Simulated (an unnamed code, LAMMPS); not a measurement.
# A ladder of settings on K+ BF4- in propylene carbonate and diethyl carbonate at 330 K (197 atoms), part 2 of 3

Aim: see how far forces, energy, pressure and gap of K+ BF4- in propylene carbonate and diethyl carbonate at 330 K (197 atoms) move when the settings change, and what each change costs. A setting counts as converged where the r.m.s. difference of forces stays under 1 % of the r.m.s. force.

unnamed code; Kohn-Sham DFT, PBE+D4, PAW (set soft_2), plane waves.

The cell: 55 C, 36 O, 100 H, 1 B, 4 F and 1 K. The network of contacts between molecules at the start is that of the classical potential that made the cell. The density was typed from a rule of thumb and may lie off the real one at this temperature. The Brillouin zone is sampled at Γ only, in a cell whose shortest periodic width is 13 Å.

So far. Step 3 (Plane-wave single point): The r.m.s. force component of 0.94 eV/Å and the pressure of 0.90 GPa set the scale for the differences below.

### 4. Charge -1 (spin polarised)

One electron is added with the atoms held, which probes the frontier levels; spin is allowed.

input.yaml

```yaml
crystal:
  lattice:
    - [13.26501, 0.0, 0.0]
    - [0.0, 13.26501, 0.0]
    - [0.0, 0.0, 13.26501]
  atoms:
    [... the 197 atom lines of step 3 ...]
total_charge: -1
kpoints:
  mp_grid: { grid: [1, 1, 1] }
hamiltonian:
  xc: pbe
  dispersion: d4
scf:
  occupations: { method: fermi_dirac, width: 0.025 }
  lower_state_search: "off"
output:
  forces: true
  stress: true
  populations: true
  dos:
    method: { smearing: { sigma: 0.08 } }
    de: 0.1
    projected: { site_lists: { B: [B], C: [C], F: [F], H: [H], K: [K] } }
  eigenvalues: true
  write_density: true
  write_potential: true
  volumetric_format: npy
magnetization:
  spin_polarized: true
```

The run is started by

```bash
> dft run input.yaml --threads 8 --pin off --max-ram 15872MiB --backend cpu --events-out ev --progress --plain --runs-dir out
```

Numbers of over 12 decimals in the logs are rounded to 6 here.

What it wrote:

```text
[...]
Crystal: 197 atoms, lattice volume = 2334.118 Å³
Basis set: ecut = 420 eV, 45769 PW (Γ), exchange–correlation on 180×180×180 points (8 copies of the dense FFT grid, shifted against one another)
Bands: 486, of which v1, the nominal top of the filled ones, is band 289 counted from 1 (288 counted from 0)
Symmetry: 1 space group operations
[...]
k-points: 1
[...]
SCF iter   1: F=—  HF=-40928.590109 eV  |F-HF|=—  |Δ(HF+E_count)|=         —  Δρ=9.14e-2 (↑9.14e-2 ↓9.14e-2)  dr2=1.86e3  dr2_m=0.00e0  M=0.000 μB ∫|m|=0.000 μB  β_m=0.30  ethr=3.10e-3  ⟨swp⟩=6.0  Hψ=2244  notcnv=0  defer=82
[...]
spin=Collinear: Resta preconditioning applied to the charge; magnetization (m = ρ↑ − ρ↓) channel mixes plain (no charge-response kernel on spin).
SCF iter   2: F=—  HF=-40829.384095 eV  |F-HF|=—  |Δ(HF+E_count)|=    9.92e1  Δρ=5.21e-2 (↑5.21e-2 ↓5.21e-2)  dr2=2.57e2  dr2_m=0.00e0  M=0.000 μB ∫|m|=0.000 μB  β_m=0.29  ethr=3.10e-3  ⟨swp⟩=13.0  Hψ=2958  notcnv=0  defer=180
SCF iter   3: F=—  HF=-40779.152973 eV  |F-HF|=—  |Δ(HF+E_count)|=    5.02e1  Δρ=3.09e-2 (↑3.09e-2 ↓3.09e-2)  dr2=8.91e1  dr2_m=0.00e0  M=0.000 μB ∫|m|=0.000 μB  β_m=0.53  ethr=3.10e-3  ⟨swp⟩=7.0  Hψ=1070  notcnv=0  defer=192
[...]
SCF iter  35: F=-40746.627508 eV  HF=-40746.627508 eV  |F-HF|=8.15e-9  |Δ(HF+E_count)|=   1.63e-9  Δρ=3.77e-7 (↑3.77e-7 ↓2.72e-7)  dr2=1.26e-8  dr2_m=1.35e-9  M=0.262 μB ∫|m|=0.509 μB  β_m=0.41  ethr=4.89e-12  ⟨swp⟩=6.0  Hψ=4074  notcnv=0
SCF iter  36: F=-40746.627508 eV  HF=-40746.627508 eV  |F-HF|=2.98e-10  |Δ(HF+E_count)|=   1.12e-9  Δρ=1.65e-7 (↑1.65e-7 ↓6.31e-8)  dr2=1.44e-9  dr2_m=2.00e-10  M=0.262 μB ∫|m|=0.509 μB  ethr=2.19e-12  ⟨swp⟩=5.0  Hψ=3822  notcnv=0
SCF 1 converged in 36 iterations: F = -40746.627508 eV  dr2 = 1.44e-9
[...]
SCF converged after 36 iterations
Magnetization: 0.2620 μB (288.6310 up, 288.3690 down)
Absolute magnetization: 0.5114 μB (∫|ρ↑−ρ↓|, with the PAW one-centre terms)
[...]
Per-site moments (μB) at R_I (Å): [(0.000103445, 0.436052), (5.464692810138854e-5, 0.437966), (4.885738933457326e-5, 0.551428), (7.097912465893146e-5, 0.504484), (6.459509884132007e-5, 0.504484), [...]
Free energy (F): -40746.627508 eV
[...]
Internal energy: -40746.579975 eV  (E = F + TS)
E sigma→0 (E₀):  -40746.603742 eV
Entropy (-TS):   -0.047533 eV (-0.241 meV/atom)
Fermi energy:    3.395179 eV
[...]
Σ components = -40746.627508   (vs F -40746.627508, Δ=0.00e0)
--- Forces (eV/Å), atoms counted from 1 ---
  atom   1  C      0.94522410    -0.04457644    -0.93559339
  atom   2  C     -1.12655372     0.73614772    -2.03680543
  atom   3  O      0.46467813     0.48351825     0.12039879
  atom   4  C      0.30198711     0.44714722     0.84056600
[...]
atom 197  K     -0.22706236    -0.14652670     0.05318648
  max |Σ_I F_I| component: 2.33e-5 eV/Å
--- Stress (GPa, compression-positive) ---
        0.952465      -0.009320       0.021574
       -0.009319       0.985048       0.212913
        0.021573       0.212913       1.055894
  P = ⅓ Tr σ = 0.9978 GPa (9.978 kbar)
--- Band table (eV) ---
[...]
--- Löwdin populations: 197 sites ---
  site symbol       q [e]    m [muB]
     0      C      4.4555     0.0005
     1      C      4.0484     0.0003
     2      O      6.2628     0.0001
[...]
196      K      8.1677     0.0105
  spilling = 0.013092 (of n_electrons = 577.000000)
```

The job ended after 1.7 min (8 threads of Intel Xeon Platinum 8259CL at 2.50GHz (Skylake/Cascade Lake), shared host; peak memory 5.8 GiB).

The program notes that spin was on with no starting moments.

Keys that differ from the reference: magnetization.spin_polarized = true, scf.lower_state_search = "off" and total_charge = -1.

Forces differ from the reference by 121 meV/Å r.m.s., 13 % of their size. It took 1.7 min and 36 cycles; the reference's time can't be set against it, since the two runs asked for unlike analyses. The charged cell sits on a uniform background, and 3 levels, counted over both spins, are partly filled, with a moment of 0.26 μB; smearing, self-interaction or a start without moments can each leave the charge so.

The run gave:

| Item | Value |
| --- | --- |
| free energy | -40746.6275 eV |
| free energy per atom | -206.8357 eV/atom |
| SCF cycles | 36 |
| pressure | 0.9978 GPa |
| r.m.s. force component | 0.9079 eV/Å |
| longest force | 4.103 eV/Å |
| Fermi energy | 3.395 eV |
| levels partly filled by over 2 per cent | 3 |
| total moment | 0.262 μB |
| absolute moment | 0.5114 μB |
| spilling of the projection | 0.01309 |

Length of the force by element and coordination:

```tsv
element	coordination	atoms	mean length of the force (eV/Å)	spread	least	most
B	all	1	2.28	0	2.28	2.28
C	all	55	1.84	0.779	0.138	4.10
C	3	12	1.56	1.01	0.138	4.10
C	4	43	1.92	0.678	0.489	3.02
F	all	4	1.78	0.332	1.47	2.29
F	1	2	1.48	0.0165	1.47	1.50
F	2	2	2.08	0.206	1.87	2.29
H	all	100	1.04	0.562	0.179	2.66
K	all	1	0.275	0	0.275	0.275
O	all	36	1.54	0.786	0.271	3.27
O	1	8	1.20	0.599	0.271	2.28
O	2	28	1.64	0.806	0.399	3.27
```

Löwdin charges by element and coordination (they lack the spilled electrons, 0.038 e an atom on average):

```tsv
element	coordination	atoms	mean charge (e)	spread	least	most
B	all	1	0.885	0	0.885	0.885
C	all	55	-0.0219	0.422	-0.495	0.714
C	3	12	0.683	0.021	0.631	0.714
C	4	43	-0.219	0.224	-0.495	0.107
F	all	4	-0.395	0.0164	-0.412	-0.368
F	1	2	-0.382	0.0143	-0.396	-0.368
F	2	2	-0.407	0.0043	-0.412	-0.403
H	all	100	0.196	0.0162	0.16	0.240
K	all	1	0.832	0	0.832	0.832
O	all	36	-0.332	0.0778	-0.467	-0.253
O	1	8	-0.441	0.0212	-0.467	-0.402
O	2	28	-0.300	0.0573	-0.452	-0.253
```

Density of states as counts of states in windows of 1 eV (from the Fermi level), total and the larger projections:

```tsv
from (eV)	to (eV)	total up	total down	C p	H s	C s
-18	-17	7.4	7.4	1.5	3.6	7.9
-17	-16	5.0	5.0	1.8	2.1	4.1
-16	-15	10.0	10.0	2.6	2.9	4.7
-15	-14	11.4	11.4	5.4	4.6	6.0
-14	-13	8.4	8.4	4.9	2.5	2.9
-13	-12	14.1	14.0	11.1	4.1	2.0
-12	-11	17.3	17.4	13.4	4.2	0.9
-11	-10	23.2	23.1	16.5	5.9	1.1
-10	-9	24.8	24.8	22.0	6.6	0.5
-9	-8	36.0	36.1	34.0	15.3	0.3
-8	-7	30.0	29.9	22.7	13.2	0.3
-7	-6	27.2	27.0	10.9	7.9	0.2
-6	-5	20.6	20.8	4.7	2.7	0.2
-5	-1	0.0	0.0	0.0	0.0	0.0
-1	0	1.2	0.7	0.6	0.4	0.2
0	1	17.6	18.1	13.1	4.7	2.3
1	2	17.4	17.4	6.7	8.8	3.9
2	3	23.1	23.1	9.0	11.4	4.2
3	4	29.7	29.7	12.0	13.1	4.1
4	5	32.1	32.1	13.4	12.2	4.4
```

The curve was stored every 0.10 eV, coarse against its broadening of 0.08 eV, so these counts are rough.

Between -26 and -18 eV lie 71 more states.

The stored curve holds about 544 of the 577 electrons; the rest, give or take the few that broadening carries across the Fermi level, lie in deeper levels below its range.

Not all projections were asked for or kept, so they needn't add up to the total.

The levels nearest the highest filled one (over half full), pooled over k-points and spins:

```tsv
level less the highest filled one (eV)	occupation
-0.301	1
-0.301	1
-0.226	1
-0.225	1
-0.0086	1
0	1
5.20	0.444
5.21	0.361
5.24	0.181
5.33	0.006
5.33	0.005
5.36	0.001
```

Spin density in the bc plane at fractional x = 0.058, with atoms of H and C and O and F and K within 0.2 Å of it.

Ten even steps from '0' (-7.25 × 1e-2 e/Å³) to '9' (1.72 × 1e-2 e/Å³), each cell a mean:
```
8888888888888888888888888888888888888
8888888888888888888888888888888888888
8888888888888888888888888888888888888
8888888888888888888888888888888888888
8888888888888888888888888888888888888
8888888888888888888888888888888888888
8888888888888888888888888888888888888
8888888888888888888888888888888888888
8888888888888888888888888888888888888
9998888888888888888888888888888888888
8888888888888888888888888888888888888
9988888888888888888888888888888888888
9988888888888888888888888888888888888
8888888888888888888888888888888888888
8888888888888888888888888888888888888
8888888888888888888888888888888888888
8888888888888888888888888777888888888
8888888888888888888877888767788888888
8888888888888888888778887404777788888
8888888888888888888878887636777788888
8888888888888888888888888778888888888
8888888888888888888888888888888888888
8888888888888888888888887788888888888
8888888888888888888878888888888888888
```
Columns run along b (13.3 Å), rows up along c (13.3 Å). Atoms in or near the plane, at fractional coordinates: H at (0.72, 0.57), H at (0.81, 0.48), C at (0.47, 0.55), C at (0.47, 0.44), H at (0.30, 0.85), H at (0.54, 0.59), H at (0.40, 0.40), C at (0.55, 0.20), H at (0.58, 0.95), O at (0.02, 0.49), F at (0.28, 0.05), K at (0.01, 0.28).

Valence density in the bc plane at fractional x = 0.058, with atoms of H and C and O and F and K within 0.2 Å of it. It is the smooth field of the valence electrons, not physical close to the nuclei.

Ten steps, logarithmic in the rise over the least value, from '0' (0 e/Å³) to '9' (11 e/Å³), each cell a mean:
```
0000000001210000012456420000000112210
0000111000110000001235420000122234320
0001222112332100000011100001233333210
0001222223554100000000000000122211100
0001233223442111100000000000000111100
0001232111122344310000000000000011100
0000111000123566420000000000000000000
0000000000124565320000000000000000000
0000000000012444322221000000000000000
2211000000001244545552100233210000001
4432100000000134566542001245321000013
7763100000000013565421000133443200125
8873100000000023565420000112344210136
5542000000000235666531000001122100013
1110000000000245544421000000000000001
4421000000000012211110000000000000023
7753000010000000000111111000000000246
7763112454200000112333333222211100257
6542114798410000245555544555444210135
1112224687410000235565434565554310001
0136653444321000012455434654332100000
0146753346763100012355434542110000000
0023322258985100123456432221000000000
0000000136763100124565421000000000000
```
Columns run along b (13.3 Å), rows up along c (13.3 Å). Atoms in or near the plane, at fractional coordinates: H at (0.72, 0.57), H at (0.81, 0.48), C at (0.47, 0.55), C at (0.47, 0.44), H at (0.30, 0.85), H at (0.54, 0.59), H at (0.40, 0.40), C at (0.55, 0.20), H at (0.58, 0.95), O at (0.02, 0.49), F at (0.28, 0.05), K at (0.01, 0.28).

### 5. Spin polarised

Spin is switched on, but no starting moments are typed.

input.yaml, the sections that differ from step 4:

```yaml
output:
  forces: true
  stress: true
  populations: intrinsic
  dos:
    method: { smearing: { sigma: 0.08 } }
    de: 0.1
    projected: { site_lists: { B: [B], C: [C], F: [F], H: [H], K: [K] } }
  eigenvalues: true
# crystal, kpoints, hamiltonian, scf, magnetization: as in step 4
# total_charge: removed
```

What it wrote:

```text
[...]
Crystal: 197 atoms, lattice volume = 2334.118 Å³
Basis set: ecut = 420 eV, 45769 PW (Γ), exchange–correlation on 180×180×180 points (8 copies of the dense FFT grid, shifted against one another)
Bands: 485, of which v1, the nominal top of the filled ones, is band 288 counted from 1 (287 counted from 0)
Symmetry: 1 space group operations
[...]
k-points: 1
[...]
SCF iter   1: F=—  HF=-40928.541892 eV  |F-HF|=—  |Δ(HF+E_count)|=         —  Δρ=9.12e-2 (↑9.12e-2 ↓9.12e-2)  dr2=1.83e3  dr2_m=0.00e0  M=0.000 μB ∫|m|=0.000 μB  β_m=0.30  ethr=3.10e-3  ⟨swp⟩=6.0  Hψ=2245  notcnv=0  defer=81
[...]
SCF iter   3: F=—  HF=-40782.603705 eV  |F-HF|=—  |Δ(HF+E_count)|=    4.78e1  Δρ=3.16e-2 (↑3.16e-2 ↓3.16e-2)  dr2=8.78e1  dr2_m=0.00e0  M=0.000 μB ∫|m|=0.000 μB  β_m=0.47  ethr=3.10e-3  ⟨swp⟩=6.0  Hψ=1068  notcnv=0  defer=191
[...]
SCF iter  16: F=—  HF=-40749.828056 eV  |F-HF|=—  |Δ(HF+E_count)|=   3.12e-7  Δρ=1.49e-6 (↑1.49e-6 ↓1.49e-6)  dr2=2.07e-7  dr2_m=0.00e0  M=0.000 μB ∫|m|=0.000 μB  β_m=0.57  ethr=1.43e-10  ⟨swp⟩=2.0  Hψ=570  notcnv=0  defer=193
SCF iter  17: F=-40749.828056 eV  HF=-40749.828056 eV  |F-HF|=3.29e-8  |Δ(HF+E_count)|=   6.84e-8  Δρ=6.61e-7 (↑6.61e-7 ↓6.61e-7)  dr2=4.32e-8  dr2_m=0.00e0  M=0.000 μB ∫|m|=0.000 μB  ethr=1.74e-11  ⟨swp⟩=22.0  Hψ=4640  notcnv=0
SCF 1 converged in 17 iterations: F = -40749.828056 eV  dr2 = 4.32e-8
[...]
SCF converged after 17 iterations
Magnetization: 0.0000 μB (288.0000 up, 288.0000 down)
Absolute magnetization: 0.0000 μB (∫|ρ↑−ρ↓|)
[...]
Per-site moments (μB) at R_I (Å): [(0.0, 0.436052), (0.0, 0.437966), (0.0, 0.551428), (0.0, 0.504484), (0.0, 0.504484), (0.0, 0.550319), (0.0, 0.442010), (0.0, 0.437743), [...]
Free energy (F): -40749.828056 eV
[...]
Internal energy: -40749.828056 eV  (E = F + TS)
E sigma→0 (E₀):  -40749.828056 eV
Fermi energy:    0.535155 eV
[...]
Σ components = -40749.828056   (vs F -40749.828056, Δ=0.00e0)
--- Forces (eV/Å), atoms counted from 1 ---
  atom   1  C      0.90930880    -0.04017424    -0.95542918
  atom   2  C     -1.08982613     0.75134844    -2.03030781
  atom   3  O      0.42000443     0.46958276     0.11395953
  atom   4  C      0.37493668     0.46251366     0.81927535
[...]
atom 197  K     -0.36943196    -0.10667241    -0.04136964
  max |Σ_I F_I| component: 1.87e-4 eV/Å
--- Stress (GPa, compression-positive) ---
        0.820637      -0.009888       0.003503
       -0.009888       0.835594       0.216108
        0.003503       0.216108       1.037895
  P = ⅓ Tr σ = 0.8980 GPa (8.980 kbar)
--- Band table (eV) ---
[...]
--- intrinsic populations: 197 sites ---
  site symbol       q [e]    m [muB]
     0      C      4.5242     0.0000
     1      C      4.1112     0.0000
     2      O      6.3203     0.0000
[...]
196      K      8.1432     0.0000
  spilling = -0.000000 (of n_electrons = 576.000000)
```

Wall time 49 s (8 threads); peak memory 3.9 GiB.

Keys that differ from the reference: magnetization.spin_polarized = true and scf.lower_state_search = "off".

Forces differ from the reference by 0.015 meV/Å r.m.s., 0.0017 % of their size. It took 49 s and 17 cycles; the reference's time can't be set against it, since the two runs asked for unlike analyses. The run ended on the unpolarised solution; from a start without moments that doesn't show that none is preferred.

Read from the output:

```yaml
free_energy: -40749.8281 eV
free_energy_per_atom: -206.8519 eV/atom
scf_cycles: 17
pressure: 0.898 GPa
r_m_s_force_component: 0.9356 eV/Å
longest_force: 4.681 eV/Å
fermi_energy: 0.5352 eV
spacing_of_highest_filled_and_lowest_empty_level: 4.827 eV
```

Length of the force by element and coordination:

```tsv
element	coordination	atoms	mean length of the force (eV/Å)	spread	least	most
B	all	1	2.22	0	2.22	2.22
C	all	55	1.90	0.820	0.109	4.68
C	3	12	1.75	1.18	0.109	4.68
C	4	43	1.94	0.681	0.49	3.06
F	all	4	1.78	0.350	1.48	2.34
F	1	2	1.48	0.0049	1.48	1.49
F	2	2	2.09	0.249	1.84	2.34
H	all	100	1.05	0.561	0.176	2.62
K	all	1	0.387	0	0.387	0.387
O	all	36	1.66	0.819	0.281	3.60
O	1	8	1.25	0.614	0.281	2.35
O	2	28	1.78	0.831	0.578	3.60
```

Intrinsic-atomic-orbital charges by element and coordination:

```tsv
element	coordination	atoms	mean charge (e)	spread	least	most
B	all	1	0.862	0	0.862	0.862
C	all	55	-0.0803	0.434	-0.562	0.664
C	3	12	0.649	0.0091	0.631	0.664
C	4	43	-0.284	0.226	-0.562	0.0531
F	all	4	-0.447	0.0174	-0.463	-0.419
F	1	2	-0.432	0.013	-0.445	-0.419
F	2	2	-0.462	0.001	-0.463	-0.461
H	all	100	0.184	0.0153	0.149	0.221
K	all	1	0.857	0	0.857	0.857
O	all	36	-0.387	0.0809	-0.534	-0.306
O	1	8	-0.507	0.0198	-0.534	-0.478
O	2	28	-0.353	0.0549	-0.496	-0.306
```

Density of states as counts of states in windows of 1 eV (from the Fermi level), total and the larger projections:

```tsv
from (eV)	to (eV)	total up	total down	C p	H s	C s	F p
-14	-13	7.7	7.7	1.8	2.1	4.1	0.0
-13	-12	9.4	9.4	3.6	3.5	5.6	0.0
-12	-11	13.6	13.6	6.8	4.6	6.3	0.0
-11	-10	4.2	4.2	2.4	1.9	1.7	0.0
-10	-9	16.6	16.6	13.3	4.7	2.1	0.0
-9	-8	18.5	18.5	13.7	4.7	1.3	1.6
-8	-7	24.6	24.6	17.4	5.8	0.8	3.3
-7	-6	23.2	23.2	21.9	6.4	0.4	1.6
-6	-5	35.2	35.2	31.6	14.9	0.3	1.7
-5	-4	28.6	28.6	22.1	12.9	0.3	7.1
-4	-3	31.5	31.5	11.9	8.4	0.2	6.5
-3	-2	14.9	14.9	3.3	1.9	0.1	0.5
-2	2	0.0	0.0	0.0	0.0	0.0	0.0
2	3	4.1	4.1	3.6	0.5	0.4	0.0
3	4	16.0	16.0	10.9	5.0	2.2	0.0
4	5	18.0	18.0	6.8	9.3	4.1	0.0
```

The curve was stored every 0.10 eV, coarse against its broadening of 0.08 eV, so these counts are rough.

Between -26 and -14 eV lie 118 more states.

Not all projections were asked for or kept, so they needn't add up to the total.

The levels nearest the highest filled one (over half full), pooled over k-points and spins:

```tsv
level less the highest filled one (eV)	occupation
-0.213	1
-0.213	1
-0.119	1
-0.119	1
0	1
0	1
4.83	0
4.83	0
4.99	0
4.99	0
5.12	0
5.12	0
```

### 6. Own harder PAW set (1050 eV)

The potentials are swapped, which tests an error that a higher cutoff doesn't remove. Both sets freeze the same number of core electrons. Besides, the cutoff goes from 420 to 1050 eV.

This step: Kohn-Sham DFT, PBE+D4, PAW (dft set), plane waves (unnamed code).

input.yaml, the sections that differ from step 5:

```yaml
hamiltonian:
  xc: pbe
  dispersion: d4
  pseudopotentials: { kind: paw, source: dft }
scf:
  occupations: { method: fermi_dirac, width: 0.025 }
output:
  forces: true
  stress: true
  populations: true
  dos:
    method: { smearing: { sigma: 0.1 } }
    de: 0.1
    projected: { site_lists: { B: [B], C: [C], F: [F], H: [H], K: [K] } }
  eigenvalues: true
# crystal, kpoints: as in step 5
# magnetization: removed
```

What it wrote:

```text
[...]
Crystal: 197 atoms, lattice volume = 2334.118 Å³
Basis set: ecut = 1050 eV, 180251 PW (Γ), exchange–correlation on 320×320×320 points (8 copies of the dense FFT grid, shifted against one another)
Bands: 485, of which v1, the nominal top of the filled ones, is band 288 counted from 1 (287 counted from 0)
Symmetry: 1 space group operations
[...]
k-points: 1
[...]
SCF iter   1: F=—  HF=-40914.822451 eV  |F-HF|=—  |Δ(HF+E_count)|=         —  Δρ=1.68e-1  dr2=1.29e3  ethr=3.10e-3  ⟨swp⟩=6.0  Hψ=2508  notcnv=0  defer=121
[...]
SCF iter  15: F=—  HF=-40750.104717 eV  |F-HF|=—  |Δ(HF+E_count)|=   2.00e-7  Δρ=5.70e-6  dr2=4.15e-7  ethr=4.15e-10  ⟨swp⟩=4.0  Hψ=778  notcnv=0  defer=190
SCF iter  16: F=-40750.104717 eV  HF=-40750.104717 eV  |F-HF|=5.65e-8  |Δ(HF+E_count)|=   3.38e-9  Δρ=2.78e-6  dr2=9.66e-8  ethr=1.74e-11  ⟨swp⟩=30.0  Hψ=5317  notcnv=0
SCF 1 converged in 16 iterations: F = -40750.104717 eV  dr2 = 9.66e-8
[...]
SCF converged after 16 iterations
Free energy (F): -40750.104717 eV
[...]
Internal energy: -40750.104717 eV  (E = F + TS)
E sigma→0 (E₀):  -40750.104717 eV
Fermi energy:    0.535960 eV
[...]
Σ components = -40750.104717   (vs F -40750.104717, Δ=0.00e0)
--- Forces (eV/Å), atoms counted from 1 ---
  atom   1  C      0.90013159    -0.04322255    -0.95849403
  atom   2  C     -1.11372044     0.75055408    -2.01837669
  atom   3  O      0.43571756     0.46377079     0.10471904
  atom   4  C      0.36604213     0.48050478     0.84875293
[...]
atom 197  K     -0.36920556    -0.10567395    -0.04206932
  max |Σ_I F_I| component: 1.61e-4 eV/Å
--- Stress (GPa, compression-positive) ---
        0.839052      -0.003730       0.005474
       -0.003730       0.844960       0.221901
        0.005474       0.221901       1.058860
  P = ⅓ Tr σ = 0.9143 GPa (9.143 kbar)
--- Band table (eV) ---
[...]
--- Löwdin populations: 197 sites ---
  site symbol       q [e]
     0      C      4.4331
     1      C      4.0249
     2      O      6.2746
[...]
196      K      8.1407
  spilling = 0.012981 (of n_electrons = 576.000000)
```

Wall time 2.8 min (8 threads); peak memory 12 GiB; 21 min of CPU time.

Keys that differ from the reference: hamiltonian.pseudopotentials.kind = "paw" and hamiltonian.pseudopotentials.source = "dft".

Forces differ from the reference by 10 meV/Å r.m.s., 1.1 % of their size; the gap by +0.0052 eV. It took 2.8 min and 16 cycles; the reference's time can't be set against it, since the two runs asked for unlike analyses.

(Continued in part 3 of 3.)

[Logs are printed without paths, hosts, clocks, repeated set-up lines and the standing remarks that a program may print on its own settings, such as how far it seeks lower states.]

[Hosts, paths, dates, database ids (printed as entryN), source tags and the programs' standing remarks are cut or masked in the printed files.]
